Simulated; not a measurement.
# Tc of CaZnNi in the AlB2 type from its phonons

Aim: the phonon-mediated transition temperature of CaZnNi in the AlB2 type at ambient pressure, over a range of μ*. The cell shown first is a relaxed one, from steps not shown here.

Program: an electronic-structure code. Level of theory: DFT PBE, scalar-relativistic, plane waves, PAW; PAW set soft_1. Results are calculated unless marked as measured.

This is a report of a sequence of runs, with most program output left out.

The structure was built from a prototype and need not be the compound's stable phase.

In doubt: the program doubts the meshes or the phonons of the coupling sums (steps 2, 3), which bears on λ, Tc and transport values.

**1. The cell after earlier relaxation steps**

It takes space group P-6m2 (No. 187, hexagonal). Conventional cell: a = 4.205 Å, b = 4.205 Å, c = 3.908 Å, α = 90.00°, β = 90.00°, γ = 120.00°. Nearest to Ca lie 6 Ni at 3.12 Å and 6 Zn at 3.12 Å. Nearest to Zn lie 3 Ni at 2.43 Å and 6 Ca at 3.12 Å. Ni has 3 Zn at 2.43 Å and 6 Ca at 3.12 Å nearest. Farther neighbours are not listed.

**2. Resistivity: q 3×3×2, k 6×6×6, scattering 12×12×8**

The run that gives the couplings also evaluates McMillan's and Allen and Dynes's formulas and, where asked, the Eliashberg equations, over a range of μ*.

Contents of input.yaml:

```yaml
crystal:
  lattice:
    - [4.2052760946, 0.0, 0.0]
    - [-2.1026380473, 3.6418759279, 0.0]
    - [0.0, 0.0, 3.9082515567]
  atoms:
    - { symbol: Ca, position: [0.0, 0.0, 0.0] }
    - { symbol: Zn, position: [0.3333333333, 0.6666666667, 0.5] }
    - { symbol: Ni, position: [0.6666666667, 0.3333333333, 0.5] }
kpoints:
  mp_grid: { grid: [6, 6, 6] }
hamiltonian:
  xc: pbe
  pseudopotentials: { kind: paw, paw: { folder: soft_1 } }
scf:
  occupations: { method: methfessel_paxton, width: 0.2 }
output:
  eigenvalues: true
phonons:
  method: dfpt
  qmesh: [3, 3, 2]
  temperatures: { t_max: 1000, t_step: 50 }
  qpath:
    path:
      - [[0.0, 0.0, 0.0], [0.5, 0.0, 0.0], [0.33333333, 0.33333333, 0.0], [0.0, 0.0, 0.0], [0.0, 0.0, 0.5], [0.5, 0.0, 0.5], [0.33333333, 0.33333333, 0.5], [0.0, 0.0, 0.5]]
      - [[0.5, 0.0, 0.5], [0.5, 0.0, 0.0]]
      - [[0.33333333, 0.33333333, 0.5], [0.33333333, 0.33333333, 0.0]]
    npoints: 10
  electrical_resistivity:
    mesh: [12, 12, 8]
    temperatures: [20.0, 50.0, 77.0, 100.0, 150.0, 200.0, 300.0, 400.0, 600.0, 800.0]
  superconductivity: { mesh: [12, 12, 8] }
```

The run is started by

```console
$ dft run input.yaml --threads 4 --pin off --max-ram 12288MiB --backend cpu --events-out ev --progress --plain --runs-dir out
```

Wall time 7.1 min (4 threads of Arm Neoverse V2, shared host); peak memory 5.3 GiB; 28 min of CPU time.

This run has no spin polarisation, although Ni can carry a moment.

Numbers from this step:

```
volume per atom                                                                : 19.95 Å³/atom
metallic on mesh                                                               : yes
gap on the k-mesh                                                              : 0 eV
zero point energy                                                              : 0.07528 eV/cell
share of imaginary modes in the plain interpolation between solved wavevectors : 0.0028
highest frequency, solved or plainly interpolated                              : 216 cm⁻¹
resistivity at 300 K                                                           : 15.99 μΩ cm, mean of the axes
coupling constant λ                                                            : 0.2869
density of states at the Fermi level                                           : 0.759 states/eV a spin and cell
log mean phonon energy ħω_log                                                  : 9.494 meV
transport coupling constant λ_tr                                               : 0.2427, 0.2427, 0.4494 (xx, yy, zz)
Drude plasma energy                                                            : 5.873, 5.873, 3.985 eV (xx, yy, zz)
resistivity times mean free path                                               : 9.732, 9.732, 19.56 × 10⁻¹⁶ Ω m² (xx, yy, zz)
second-moment phonon energy ħω₂                                                : 13.23 meV
```

An empty cell: under 1 mK by a formula, or no transition down to the floor of the Eliashberg search. Transition temperatures:

```csv
μ*,McMillan Tc (K),Allen–Dynes Tc (K),anisotropic Fermi-surface Tc (K),anisotropic full bandwidth Tc (K),anisotropic narrow window Tc (K)
0.08,0.0883,0.0893,0.105,0.105,0.105
0.1,0.0335,0.0339,-,-,-
0.12,0.00932,0.0094,-,-,-
0.13,0.00415,0.00418,-,-,-
0.14,0.00158,0.00159,-,-,-
0.16,-,-,-,-,-
0.2,-,-,-,-,-
```

**3. Resistivity: scattering mesh 18×18×12**

The next rung changes the scattering mesh, which samples the Fermi surface.

Edit input.yaml of step 2 so:

```diff
@@ -29,4 +29,4 @@
   electrical_resistivity:
-    mesh: [12, 12, 8]
+    mesh: [18, 18, 12]
     temperatures: [20.0, 50.0, 77.0, 100.0, 150.0, 200.0, 300.0, 400.0, 600.0, 800.0]
-  superconductivity: { mesh: [12, 12, 8] }
+  superconductivity: { mesh: [18, 18, 12] }
```

Elapsed: 8 min, on 4 threads; peak memory 4.5 GiB.

This step gave:

```yaml
resistivity_at_300_k: 15.86 μΩ cm, mean of the axes
coupling_constant_lambda: 0.2868
density_of_states_at_the_fermi_level: 0.764 states/eV a spin and cell
log_mean_phonon_energy_omega_log: 9.516 meV
transport_coupling_constant_lambda_tr: 0.2436, 0.2436, 0.4286 (xx, yy, zz)
drude_plasma_energy: 5.792, 5.792, 3.969 eV (xx, yy, zz)
resistivity_times_mean_free_path: 9.897, 9.897, 18.94 × 10⁻¹⁶ Ω m² (xx, yy, zz)
```

An empty cell: under 1 mK by a formula, or no transition down to the floor of the Eliashberg search. Transition temperatures:

```csv
μ*,McMillan Tc (K),Allen–Dynes Tc (K)
0.08,0.0884,0.0894
0.1,0.0336,0.0339
0.12,0.00932,0.0094
0.13,0.00414,0.00418
0.14,0.00158,0.00159
0.16,-,-
0.2,-,-
```

Between step 2 and this run (scattering mesh 18×18×12) the value for the log mean phonon energy ħω_log moves from 9.49 meV to 9.52 meV.

**4. Coupling and resistivity: q 3×3×2, k 9×9×8, scattering 12×12×12**

The next rung changes the k mesh of the density and its response; the scattering mesh, which samples the Fermi surface.

Edit input.yaml of step 3 so:

```diff
@@ -10,3 +10,3 @@
 kpoints:
-  mp_grid: { grid: [6, 6, 6] }
+  mp_grid: { grid: [9, 9, 8] }
 hamiltonian:
@@ -29,4 +29,4 @@
   electrical_resistivity:
-    mesh: [18, 18, 12]
+    mesh: [12, 12, 12]
     temperatures: [20.0, 50.0, 77.0, 100.0, 150.0, 200.0, 300.0, 400.0, 600.0, 800.0]
-  superconductivity: { mesh: [18, 18, 12] }
+  superconductivity: { mesh: [12, 12, 12] }
```

The job ended after 11 min (4 threads; peak memory 4.5 GiB).

This step gave:

```yaml
zero_point_energy: 0.07728 eV/cell
share_of_imaginary_modes_in_the_plain_interpolation_between_solved_wavevectors: 0
highest_frequency_solved_or_plainly_interpolated: 218.6 cm⁻¹
debye_temperature_second_moment: 276 K
resistivity_at_300_k: 15.19 μΩ cm, mean of the axes
coupling_constant_lambda: 0.282
density_of_states_at_the_fermi_level: 0.7928 states/eV a spin and cell
log_mean_phonon_energy_omega_log: 10.34 meV
transport_coupling_constant_lambda_tr: 0.2461, 0.2461, 0.4087 (xx, yy, zz)
drude_plasma_energy: 5.786, 5.786, 4.016 eV (xx, yy, zz)
resistivity_times_mean_free_path: 9.809, 9.809, 18.45 × 10⁻¹⁶ Ω m² (xx, yy, zz)
second_moment_phonon_energy_omega: 13.78 meV
```

An empty cell: under 1 mK by a formula, or no transition down to the floor of the Eliashberg search. Transition temperatures:

```csv
μ*,McMillan Tc (K),Allen–Dynes Tc (K)
0.08,0.0832,0.0841
0.1,0.0302,0.0305
0.12,0.00782,0.00789
0.13,0.00331,0.00334
0.14,0.00118,0.00119
0.16,-,-
0.2,-,-
```

The Eliashberg function α²F has structure finer than the step of the table below, so its rows give means over 1 meV, whole bins alone (the curve runs from 0.106 to 27.1 meV). Peaks (meV: height): α²F 10.3: 0.181, 14.3: 0.0677, 18.6: 0.125, 19.6: 0.154, 20.1: 0.102, 21.8: 0.100, 26.6: 0.265; α²F tr 9.9: 0.186, 18.6: 0.151, 19.6: 0.120, 20.1: 0.112, 20.9: 0.113, 25.8: 0.125, 26.6: 0.314.

Eliashberg function α²F against phonon energy; means over each step:

```csv
phonon energy (meV),α²F,α²F tr
1,2.3e-5,0
2,4.4e-4,1.7e-4
3,0.00425,0.00303
4,0.0266,0.0273
5,0.0586,0.0699
6,0.0748,0.0964
7,0.0668,0.0786
8,0.0677,0.0727
9,0.0917,0.0941
10,0.165,0.168
11,0.108,0.110
12,0.0729,0.0714
13,0.0725,0.0755
14,0.0453,0.0504
15,0.0340,0.0370
16,0.0421,0.0472
17,0.0225,0.0260
18,0.0409,0.0477
19,0.0728,0.0763
20,0.0972,0.0957
21,0.0828,0.0956
22,0.0689,0.0685
23,0.0182,0.00893
24,0.0403,0.0336
25,0.0813,0.0738
26,0.161,0.128
```

The Eliashberg function α²F has structure finer than the step of the table below, so its rows give means over 1 meV, whole bins alone (the curve runs from 0.106 to 27.1 meV). Peaks (meV: height): α²F 10.3: 0.181, 18.6: 0.125, 19.6: 0.154, 26.6: 0.265; Ca 18.6: 0.0957, 19.6: 0.123, 20.1: 0.073, 21.8: 0.0662; Zn 9.9: 0.0698, 13.1: 0.0526, 14.3: 0.0336, 26.6: 0.125; Ni 10.3: 0.110, 14.3: 0.0306, 20.9: 0.0276, 26.6: 0.114.

Eliashberg function α²F against phonon energy; means over each step:

```csv
phonon energy (meV),α²F,Ca,Zn,Ni
1,2.3e-5,0,0,0
2,4.4e-4,9.2e-5,1.6e-4,1.5e-4
3,0.00425,9.2e-4,0.00165,0.00170
4,0.0266,0.00521,0.00979,0.0116
5,0.0586,0.0107,0.0213,0.0265
6,0.0748,0.0128,0.0259,0.0360
7,0.0668,0.0105,0.0222,0.0342
8,0.0677,0.00899,0.0222,0.0365
9,0.0917,0.00977,0.0337,0.0483
10,0.165,0.0101,0.0618,0.0931
11,0.108,0.00924,0.0450,0.0541
12,0.0729,0.00804,0.0360,0.0288
13,0.0725,0.00613,0.0457,0.0206
14,0.0453,0.00213,0.0247,0.0185
15,0.0340,0.00350,0.0175,0.0130
16,0.0421,0.0107,0.0214,0.0101
17,0.0225,0.00651,0.0113,0.00469
18,0.0409,0.0306,0.00231,0.00803
19,0.0728,0.0550,0.00337,0.0145
20,0.0972,0.0732,0.00544,0.0186
21,0.0828,0.0516,0.0106,0.0205
22,0.0689,0.0462,0.0112,0.0115
23,0.0182,0.0148,0.00182,0.00164
24,0.0403,0.0104,0.0195,0.0102
25,0.0813,0.0173,0.0389,0.0250
26,0.161,0.0163,0.0829,0.0623
```

**5. Outcome**

```json
{"meshes": "q 3×3×2, k 9×9×8, scattering 12×12×12", "coupling constant λ": "0.282", "log mean phonon energy ħω_log": "10.3 meV", "Allen–Dynes Tc at μ* = 0.1": "0.0305 K", "Allen–Dynes Tc at μ* = 0.13": "0.00334 K"}
```

**Reading.** In the last run (PBE, q 3×3×2, k 9×9×8, scattering 12×12×12), with λ = 0.28 and ħω_log = 10.3 meV, Tc at μ* = 0.13 is 0.0033 K by McMillan's formula and 0.0033 K by Allen and Dynes's. In that run Allen and Dynes's formula gives no transition above 0.05 K at μ* = 0.10 or more. By the run's own test λ is not converged in the fine mesh: it moves by 20 % between the two finest. The run's transport test calls it not converged in the mesh; ρ(300 K) moves by 15 % in the component that moves most. In 2 of the runs shown the interpolated phonons dip below zero somewhere, which the program warns of. The runs are not spin-polarised; where the real material orders magnetically, these values do not describe it. Over the runs, λ takes the values 0.287, 0.287 and 0.282, in the order shown. The structure is a hand-built model. The compound is a prototype filled by a generator; whether it can be made, and whether it orders so, was not tested. μ* is a typed number, phonons are harmonic, and spin fluctuations are left out; at μ* = 0.13 McMillan's formula turns 1 % in λ into about 18 % in Tc.

[Logs are printed without paths, hosts, clocks, repeated set-up lines and the standing remarks that a program may print on its own settings, such as how far it seeks lower states.]

[Hosts, paths, dates, database ids (printed as entryN), source tags and the programs' standing remarks are cut or masked in the printed files.]
